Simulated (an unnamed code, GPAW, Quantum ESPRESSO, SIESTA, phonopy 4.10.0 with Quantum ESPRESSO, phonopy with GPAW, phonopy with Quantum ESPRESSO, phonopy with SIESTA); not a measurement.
## MoS3 (Pm-3m): modes at Γ in several programs

Is this structure of MoS3 (Pm-3m) stable at the zone centre, and do the programs agree?

Method: DFT LDA, scalar-relativistic, plane waves, JTH PAW pseudopotentials (first level), in Quantum ESPRESSO 7.5.

The structure was built from a prototype and need not be the compound's stable phase.

### 1. Set-up

It takes space group Pm-3m (No. 221, cubic). The conventional cell has a = 4.158 Å, b = 4.158 Å, c = 4.158 Å, α = 90.00°, β = 90.00°, γ = 90.00°. Mo has 6 S at 2.08 Å nearest. Nearest to S lie 2 Mo at 2.08 Å. Farther neighbours and most contacts between anions are not listed.

### 2. A probe with smearing

A cheap run with smearing and empty bands tells whether the crystal has a gap, which sets the smearing width and the k meshes later on.

This step: DFT LDA, scalar-relativistic, plane waves, PAW; PAW set soft_1 (unnamed code).

input.yaml reads:

```yaml
crystal:
  lattice:
    - [4.15815, 0.0, 0.0]
    - [0.0, 4.15815, 0.0]
    - [0.0, 0.0, 4.15815]
  atoms:
    - { symbol: Mo, position: [0.0, 0.0, 0.0] }
    - { symbol: S, position: [0.0, 0.0, 0.5] }
    - { symbol: S, position: [0.0, 0.5, 0.0] }
    - { symbol: S, position: [0.5, 0.0, 0.0] }
kpoints:
  mp_grid: { grid: [4, 4, 4] }
hamiltonian:
  xc: lda
  pseudopotentials: { kind: paw, paw: { folder: soft_1 }, xc_functional: pbe }
scf:
  occupations: { method: gaussian, width: 0.1 }
output:
  forces: true
  stress: true
  eigenvalues: true
```

Started as:

```console
$ dft run input.yaml --threads 4 --pin off --max-ram 9216MiB --backend cpu --events-out ev --progress --plain --runs-dir out
```

Numbers of over 12 decimals in the logs are rounded to 6 here.

The log of the run:

```text
Engine: dft, aarch64-unknown-linux-gnu
Pseudopotentials: kind: paw
Pseudopotential: Mo, paw, valence charge 14, recommended cutoff 420 eV (normal), soft_1/Mo.paw
Pseudopotential: S, paw, valence charge 6, recommended cutoff 420 eV (normal), soft_1/S.paw
Functional definition: SPW92
  exchange = slater_x
  correlation = pw_c
Crystal: 4 atoms, lattice volume = 71.895 Å³
Basis set: ecut = 420 eV, 1365 PW (Γ)
Bands: 20, of which v1, the nominal top of the filled ones, is band 16 counted from 1 (15 counted from 0)
Symmetry: 48 space group operations
Space group: Pm-3m (ITA 221), of the structure as read, at distance tolerance 4.2e-5 Å
k-points: 10 of 64
Non-local potential: Mo, projectors of the file, l = 0: 3, l = 1: 2, l = 2: 2, l = 3: 1
Non-local potential: S, projectors of the file, l = 0: 2, l = 1: 2, l = 2: 1
PAW form: soft (Blöchl's): semilocal exchange-correlation on the pseudo side does not see the compensation charge
[...]
E_smearing   = -0.000267  (= −TS)
  E_closure    = 0.000000  (closes the sum)
  Σ components = -7447.929079   (vs F -7447.929079, Δ=0.00e0)
--- Forces (eV/Å), atoms counted from 1 ---
  atom   1  Mo    -0.00000000    -0.00000000    -0.00000000
  atom   2  S      0.00000000     0.00000000    -0.00000000
  atom   3  S      0.00000000     0.00000000     0.00000000
  atom   4  S      0.00000000    -0.00000000    -0.00000000
  max |Σ_I F_I| component: 3.32e-30 eV/Å
--- Stress (GPa, compression-positive) ---
       58.044348      -0.000000       0.000000
       -0.000000      58.044348       0.000000
        0.000000      -0.000000      58.044348
  P = ⅓ Tr σ = 58.0443 GPa (580.443 kbar)
--- Band table (eV; the first three rows and the last of 10) ---
  k-point 0: bands = [... 12 lower, 6.4962, 8.0607, 8.0607, 8.0607, 9.7042, 9.7042, 9.7042, 10.9000]
  k-point 1: bands = [... 12 lower, 6.5308, 7.3032, 7.5488, 9.0588, 9.0588, 10.5176, 10.5176, 11.0228]
  k-point 2: bands = [... 12 lower, 6.3123, 6.5660, 7.1258, 9.2651, 9.2651, 11.0989, 12.0033, 12.0033]
  k-point 9: bands = [... 12 lower, 2.2850, 10.6356, 10.6356, 10.6356, 11.9309, 11.9309, 11.9309, 12.3652]
[key lines of the parts left out:]
SCF converged after 8 iterations
Free energy (F): -7447.929079 eV
Fermi energy:    9.878502 eV
```

The job ended after 0.47 s (4 threads of Arm Neoverse V1, shared host; peak memory 0.29 GiB; 1.3 s of CPU time).

Numbers from this step:

| Quantity | Value |
| --- | --- |
| pressure | 58.04 GPa |
| volume per atom | 17.97 Å³ |
| gap on the k-mesh | 0 eV |

No gap opens on this mesh, so smearing is kept; the start stands at 58 GPa.

### 3. Relaxing the cell, Quantum ESPRESSO LDA

A level has its own equilibrium cell, which is sought here; levels that aren't relaxed below take the first one's cell. Plane waves with JTH PAW potentials: the basis doesn't move with the atoms and converges with the cutoff.

This step: DFT LDA, scalar-relativistic, plane waves, JTH PAW pseudopotentials (Quantum ESPRESSO 7.5).

relax.py reads:

```python
import os
import numpy as np
from ase.io import read, write
from ase.calculators.espresso import Espresso, EspressoProfile
from ase.constraints import FixSymmetry
from ase.optimize import BFGS
from ase.filters import FrechetCellFilter

def calculator(label):
    return Espresso(profile=EspressoProfile(command='mpirun -n 4 pw.x -nk 4', pseudo_dir=os.path.abspath('pseudo')), directory=label,
                    pseudopotentials={'Mo': 'Mo.upf', 'S': 'S.upf'}, kpts=(10, 10, 10),
                    input_data=dict(ecutwfc=54.0, ecutrho=270.0, occupations='smearing', smearing='fd', degauss=0.00735, conv_thr=1e-10,
                                    mixing_beta=0.7, electron_maxstep=200, tprnfor=True, tstress=True))

atoms = read('POSCAR')
atoms.set_constraint(FixSymmetry(atoms, symprec=1e-3))
atoms.calc = calculator('relax')
opt = BFGS(FrechetCellFilter(atoms), trajectory='relax.traj')
if not opt.run(fmax=0.002, steps=80):
    raise RuntimeError('relaxation not converged')
print('cell', atoms.cell.cellpar().round(4), 'volume per atom', round(atoms.get_volume() / len(atoms), 4))
```

POSCAR reads:

```
Mo S 
 1.0000000000000000
     4.1581500000000000    0.0000000000000000    0.0000000000000000
     0.0000000000000000    4.1581500000000000    0.0000000000000000
     0.0000000000000000    0.0000000000000000    4.1581500000000000
 Mo  S  
   1   3
Direct
  0.0000000000000000  0.0000000000000000  0.0000000000000000
  0.0000000000000000  0.0000000000000000  0.5000000000000000
  0.0000000000000000  0.5000000000000000  0.0000000000000000
  0.5000000000000000  0.0000000000000000  0.0000000000000000
```

Started as:

```console
$ python relax.py
```

The log of the run:

```text
[clock times left out]
Step          Energy          fmax
BFGS:    0    -7437.994103        6.428799
BFGS:    1    -7439.516711        4.645433
BFGS:    2    -7441.299482        1.440892
BFGS:    3    -7441.530843        0.293374
BFGS:    4    -7441.542213        0.028124
BFGS:    5    -7441.542353        0.000336
cell [ 4.6037  4.6037  4.6037 90.     90.     90.    ] volume per atom 24.3934
```

The steps of the relaxation:

```tsv
step	energy less that of the first step (eV)	volume (Å³)
1	0.0000	71.90
2	-1.5226	77.02
3	-3.3054	89.49
4	-3.5367	95.73
5	-3.5481	97.40
6	-3.5482	97.57
```

```tsv
conventional cell, symmetrised	before	after	change
a (Å)	4.158	4.604	+10.7 %
b (Å)	4.158	4.604	+10.7 %
c (Å)	4.158	4.604	+10.7 %
volume (Å³/atom)	17.97	24.39	+35.7 %
```

Final coordinates:

```
CELL_PARAMETERS angstrom
4.60374 0.00000 0.00000
0.00000 4.60374 0.00000
0.00000 0.00000 4.60374
ATOMIC_POSITIONS crystal
Mo 0.00000 0.00000 0.00000
S 0.00000 0.00000 0.50000
S 0.00000 0.50000 0.00000
S 0.50000 0.00000 0.00000
```

Numbers from this step:

* volume per atom: 24.39 Å³

The cutoff is raised for this step, since the stress converges more slowly than the forces and a low one would shrink the cell.

### 4. Forces on displaced atoms, Quantum ESPRESSO LDA (own cell)

At the zone centre all cells move alike, so single atoms of the unit cell are moved, by 0.02 Å along the few directions that symmetry leaves unlike.

forces.py reads:

```python
import os
import numpy as np
from ase.io import read, write
from ase.calculators.espresso import Espresso, EspressoProfile
from glob import glob

def calculator(label):
    return Espresso(profile=EspressoProfile(command='mpirun -n 4 pw.x -nk 4', pseudo_dir=os.path.abspath('pseudo')), directory=label,
                    pseudopotentials={'Mo': 'Mo.upf', 'S': 'S.upf'}, kpts=(10, 10, 10),
                    input_data=dict(ecutwfc=40.0, ecutrho=200.0, occupations='smearing', smearing='fd', degauss=0.00735, conv_thr=1e-10,
                                    mixing_beta=0.7, electron_maxstep=200, tprnfor=True, tstress=False))

forces = []
for name in sorted(glob('POSCAR-*')):
    atoms = read(name, format='vasp')
    atoms.calc = calculator(name.replace('POSCAR', 'disp'))
    forces.append(atoms.get_forces())
    print(name, 'energy', round(atoms.get_potential_energy(), 6), 'eV  largest force', round(float(abs(forces[-1]).max()), 5), 'eV/A', flush=True)
np.save('forces.npy', np.array(forces))
```

POSCAR reads:

```
Mo S 
 1.0000000000000000
     4.6037419999999969    0.0000000000000000    0.0000000000000000
     0.0000000000000000    4.6037419999999969    0.0000000000000000
     0.0000000000000000    0.0000000000000000    4.6037419999999969
 Mo  S  
   1   3
Direct
  0.0000000000000000  0.0000000000000000  0.0000000000000000
  0.0000000000000000  0.0000000000000000  0.5000000000000000
  0.0000000000000000  0.5000000000000000  0.0000000000000000
  0.5000000000000000  0.0000000000000000  0.0000000000000000
```

displace.py reads:

```python
import phonopy
from phonopy.interface.calculator import read_crystal_structure, write_supercells_with_displacements

cell, info = read_crystal_structure('POSCAR', interface_mode='vasp')
ph = phonopy.Phonopy(cell, supercell_matrix=[1, 1, 1], primitive_matrix='P')
ph.generate_displacements(distance=0.02)
write_supercells_with_displacements('vasp', ph.supercell, ph.supercells_with_displacements)
ph.save('phonopy_disp.yaml')
print(len(ph.supercells_with_displacements), 'displaced supercells of', len(ph.supercell), 'atoms')
```

Started as:

```console
$ python displace.py
$ python forces.py
```

The log of the run:

```text
POSCAR-001 energy -7441.52986 eV  largest force 0.13394 eV/A
POSCAR-002 energy -7441.528929 eV  largest force 0.20346 eV/A
```

The largest force components lie between 0.13 and 0.20 eV/Å. The forces are taken at 40 Ry, well under the cutoff of the relaxation, so they carry a larger basis error.

### 5. Force constants by phonopy, Quantum ESPRESSO LDA (own cell)

Forces over shifts give the constants, symmetry fills in the rest, and the drift of the forces is removed so that the acoustic modes vanish at Γ.

phonons.py reads:

```python
import numpy as np
import phonopy

ph = phonopy.load('phonopy_disp.yaml', produce_fc=False, is_nac=False)
f = np.load('forces.npy')
ph.forces = f - f.mean(axis=1, keepdims=True)
ph.produce_force_constants()
ph.symmetrize_force_constants()
ph.run_qpoints([[0, 0, 0]])
print('THz', np.round(ph.qpoints.frequencies[0], 3))
ph.set_irreps([0, 0, 0], degeneracy_tolerance=0.05)
ph.show_irreps()
```

Started as:

```console
$ python phonons.py
```

The log of the run:

```text
THz [-0.     0.     0.     1.422  1.422  1.422  3.109  3.109  3.109 11.548
 11.548 11.548]

-------------------------------
  Irreducible representations
-------------------------------
q-point: [0. 0. 0.]
Point group: m-3m
Point group at q-point: m-3m

Original rotation matrices:

     1         2         3         4         5         6
 --------  --------  --------  --------  --------  --------
  1  0  0  -1  0  0   0 -1  0   0  1  0  -1  0  0   1  0  0
  0  1  0   0 -1  0   1  0  0  -1  0  0   0 -1  0   0  1  0
  0  0  1   0  0 -1   0  0  1   0  0 -1   0  0  1   0  0 -1

     7         8         9        10        11        12
 --------  --------  --------  --------  --------  --------
  0  1  0   0 -1  0   1  0  0  -1  0  0   0 -1  0   0  1  0
 -1  0  0   1  0  0   0 -1  0   0  1  0  -1  0  0   1  0  0
  0  0  1   0  0 -1   0  0 -1   0  0  1   0  0 -1   0  0  1

    13        14        15        16        17        18
 --------  --------  --------  --------  --------  --------
 -1  0  0   1  0  0   0  1  0   0 -1  0   0  0  1   0  0 -1
  0  1  0   0 -1  0   1  0  0  -1  0  0   1  0  0  -1  0  0
  0  0 -1   0  0  1   0  0 -1   0  0  1   0  1  0   0 -1  0

    19        20        21        22        23        24
 --------  --------  --------  --------  --------  --------
  0  0  1   0  0 -1   0  0  1   0  0 -1   0  0  1   0  0 -1
  0 -1  0   0  1  0  -1  0  0   1  0  0   0  1  0   0 -1  0
  1  0  0  -1  0  0   0 -1  0   0  1  0  -1  0  0   1  0  0

    25        26        27        28        29        30
 --------  --------  --------  --------  --------  --------
  0  0 -1   0  0  1   0  0 -1   0  0  1   0  0 -1   0  0  1
  1  0  0  -1  0  0   0 -1  0   0  1  0  -1  0  0   1  0  0
  0 -1  0   0  1  0  -1  0  0   1  0  0   0  1  0   0 -1  0

    31        32        33        34        35        36
 --------  --------  --------  --------  --------  --------
  0  0 -1   0  0  1   0  1  0   0 -1  0   1  0  0  -1  0  0
[...]
37        38        39        40        41        42
 --------  --------  --------  --------  --------  --------
[...]
43        44        45        46        47        48
 --------  --------  --------  --------  --------  --------
[...]
Transformation matrix:

 1.000  0.000  0.000
 0.000  1.000  0.000
 0.000  0.000  1.000

Rotation matrices after transformation matrix:

     E         i        C4        S4       C4^2       sgh
 --------  --------  --------  --------  --------  --------
[...]
C4        S4       C4^2       sgh       C2        sgd
 --------  --------  --------  --------  --------  --------
[...]
C4^2       sgh       C2        sgd       C3        S6
 --------  --------  --------  --------  --------  --------
[...]
C2        sgd       C3        S6        C4        S4
 --------  --------  --------  --------  --------  --------
[...]
C3        S6        C2        sgd       C3        S6
 --------  --------  --------  --------  --------  --------
[...]
C4        S4        C3        S6        C4        S4
 --------  --------  --------  --------  --------  --------
[...]
0  1  0   0 -1  0   0  0  1   0  0 -1   0  0  1   0  0 -1
  1  0  0  -1  0  0   1  0  0  -1  0  0   0 -1  0   0  1  0

    C3        S6        C2        sgd       C3        S6
 --------  --------  --------  --------  --------  --------
  0 -1  0   0  1  0  -1  0  0   1  0  0   0 -1  0   0  1  0
  0  0  1   0  0 -1   0  0  1   0  0 -1   0  0 -1   0  0  1
 -1  0  0   1  0  0   0  1  0   0 -1  0   1  0  0  -1  0  0

    C2        sgd       C3        S6        C4        S4
 --------  --------  --------  --------  --------  --------
 -1  0  0   1  0  0   0  1  0   0 -1  0   1  0  0  -1  0  0
  0  0 -1   0  0  1   0  0 -1   0  0  1   0  0 -1   0  0  1
  0 -1  0   0  1  0  -1  0  0   1  0  0   0  1  0   0 -1  0

Character table:

  1 (  -0.000): T1u
    ( 3,   0.0) ( 3, 180.0) ( 1,   0.0) ( 1, 180.0) ( 1, 180.0) ( 1,   0.0)
    ( 1,   0.0) ( 1, 180.0) ( 1, 180.0) ( 1,   0.0) ( 1, 180.0) ( 1,   0.0)
    ( 1, 180.0) ( 1,   0.0) ( 1, 180.0) ( 1,   0.0) ( 0,   0.0) ( 0,   0.0)
    ( 1, 180.0) ( 1,   0.0) ( 0,   0.0) ( 0,   0.0) ( 1,   0.0) ( 1, 180.0)
    ( 0,   0.0) ( 0,   0.0) ( 1, 180.0) ( 1,   0.0) ( 0,   0.0) ( 0,   0.0)
    ( 1,   0.0) ( 1, 180.0) ( 0,   0.0) ( 0,   0.0) ( 1,   0.0) ( 1, 180.0)
    ( 0,   0.0) ( 0,   0.0) ( 1, 180.0) ( 1,   0.0) ( 0,   0.0) ( 0,   0.0)
    ( 1, 180.0) ( 1,   0.0) ( 0,   0.0) ( 0,   0.0) ( 1,   0.0) ( 1, 180.0)

  4 (   1.422): T1u
    ( 3,   0.0) ( 3, 180.0) ( 1,   0.0) ( 1, 180.0) ( 1, 180.0) ( 1,   0.0)
    ( 1,   0.0) ( 1, 180.0) ( 1, 180.0) ( 1,   0.0) ( 1, 180.0) ( 1,   0.0)
    ( 1, 180.0) ( 1,   0.0) ( 1, 180.0) ( 1,   0.0) ( 0,   0.0) ( 0,   0.0)
    ( 1, 180.0) ( 1,   0.0) ( 0,   0.0) ( 0,   0.0) ( 1,   0.0) ( 1, 180.0)
    ( 0,   0.0) ( 0,   0.0) ( 1, 180.0) ( 1,   0.0) ( 0,   0.0) ( 0,   0.0)
    ( 1,   0.0) ( 1, 180.0) ( 0,   0.0) ( 0,   0.0) ( 1,   0.0) ( 1, 180.0)
    ( 0,   0.0) ( 0,   0.0) ( 1, 180.0) ( 1,   0.0) ( 0,   0.0) ( 0,   0.0)
    ( 1, 180.0) ( 1,   0.0) ( 0,   0.0) ( 0,   0.0) ( 1,   0.0) ( 1, 180.0)

  7 (   3.109): T2u
[...]
10 (  11.548): T1u
    ( 3,   0.0) ( 3, 180.0) ( 1,   0.0) ( 1, 180.0) ( 1, 180.0) ( 1,   0.0)
    ( 1,   0.0) ( 1, 180.0) ( 1, 180.0) ( 1,   0.0) ( 1, 180.0) ( 1,   0.0)
    ( 1, 180.0) ( 1,   0.0) ( 1, 180.0) ( 1,   0.0) ( 0,   0.0) ( 0,   0.0)
    ( 1, 180.0) ( 1,   0.0) ( 0,   0.0) ( 0,   0.0) ( 1,   0.0) ( 1, 180.0)
    ( 0,   0.0) ( 0,   0.0) ( 1, 180.0) ( 1,   0.0) ( 0,   0.0) ( 0,   0.0)
    ( 1,   0.0) ( 1, 180.0) ( 0,   0.0) ( 0,   0.0) ( 1,   0.0) ( 1, 180.0)
    ( 0,   0.0) ( 0,   0.0) ( 1, 180.0) ( 1,   0.0) ( 0,   0.0) ( 0,   0.0)
    ( 1, 180.0) ( 1,   0.0) ( 0,   0.0) ( 0,   0.0) ( 1,   0.0) ( 1, 180.0)
```

Numbers from this step:

```yaml
highest_optical_zone_centre_mode_no_lo_to_term: 385.2 cm⁻¹
lowest_optical_zone_centre_mode: 47.43 cm⁻¹
```

No LO-TO term; unit eigenvectors of the mass-weighted matrix. The modes at Γ (shares of kinetic energy by element, %):

```tsv
mode	frequency (cm⁻¹)	symmetry	Mo %	S %
1	0.0	T1u	50	50
2	0.0	T1u	50	50
3	0.0	T1u	50	50
4	47.4	T1u	44	56
5	47.4	T1u	44	56
6	47.4	T1u	44	56
7	103.7	T2u	0	100
8	103.7	T2u	0	100
9	103.7	T2u	0	100
10	385.2	T1u	6	94
11	385.2	T1u	6	94
12	385.2	T1u	6	94
```

Displacements in mode 4 (47.4 cm⁻¹), the largest set to 1:
```
Mo1  0.37  0.73  0.09
S2  -0.50 -1.00 -0.03
S3  -0.50 -0.20 -0.13
S4  -0.10 -1.00 -0.13
```

Displacements in mode 7 (103.7 cm⁻¹), the largest set to 1:
```
Mo1  0.00  0.00  0.00
S2   0.36 -1.00  0.00
S3  -0.36  0.00  0.23
S4   0.00  1.00 -0.23
```

The lowest optical mode at Γ lies at 47 cm⁻¹.

### 6. Displaced cells, GPAW LDA

Plane waves don't move with the atoms and converge with the cutoff; the PAW setups add fixed atomic parts.

This step: DFT LDA, scalar-relativistic, plane waves, GPAW PAW setups (GPAW 26.7.0).

forces.py reads:

```python
import os
import numpy as np
from ase.io import read, write
from gpaw import GPAW, PW, FermiDirac
from glob import glob
from ase.parallel import parprint, world

def calculator(label):
    return GPAW(mode=PW(600), xc='LDA', kpts={'size': (10, 10, 10), 'gamma': True}, occupations=FermiDirac(0.1),
                convergence={'forces': 1e-4, 'density': 1e-7}, maxiter=200, txt=label + '.txt')

forces = []
for name in sorted(glob('POSCAR-*')):
    atoms = read(name, format='vasp')
    atoms.calc = calculator(name.replace('POSCAR', 'disp'))
    forces.append(atoms.get_forces())
    parprint(name, 'energy', round(atoms.get_potential_energy(), 6), 'eV  largest force', round(float(abs(forces[-1]).max()), 5), 'eV/A', flush=True)
if world.rank == 0:
    np.save('forces.npy', np.array(forces))
```

POSCAR is that of step 4.

displace.py is that of step 4.

Started as:

```console
$ python displace.py
$ mpirun -n 4 gpaw python forces.py
```

The log of the run:

```text
POSCAR-001 energy -26.623888 eV  largest force 0.1209 eV/A
POSCAR-002 energy -26.622833 eV  largest force 0.19505 eV/A
```

Numbers from this step:

```
net force left over, by displaced cell : 1.00e-5, 1.00e-5 eV/Å
```

The largest force components lie between 0.12 and 0.20 eV/Å.

[end of part 1 of 2]

[Host names and launcher messages were left out of these logs when they were recorded.]

[Logs are printed without paths, hosts, clocks, repeated set-up lines and the standing remarks that a program may print on its own settings, such as how far it seeks lower states.]

[Hosts, paths, dates, database ids (printed as entryN), source tags and the programs' standing remarks are cut or masked in the printed files.]
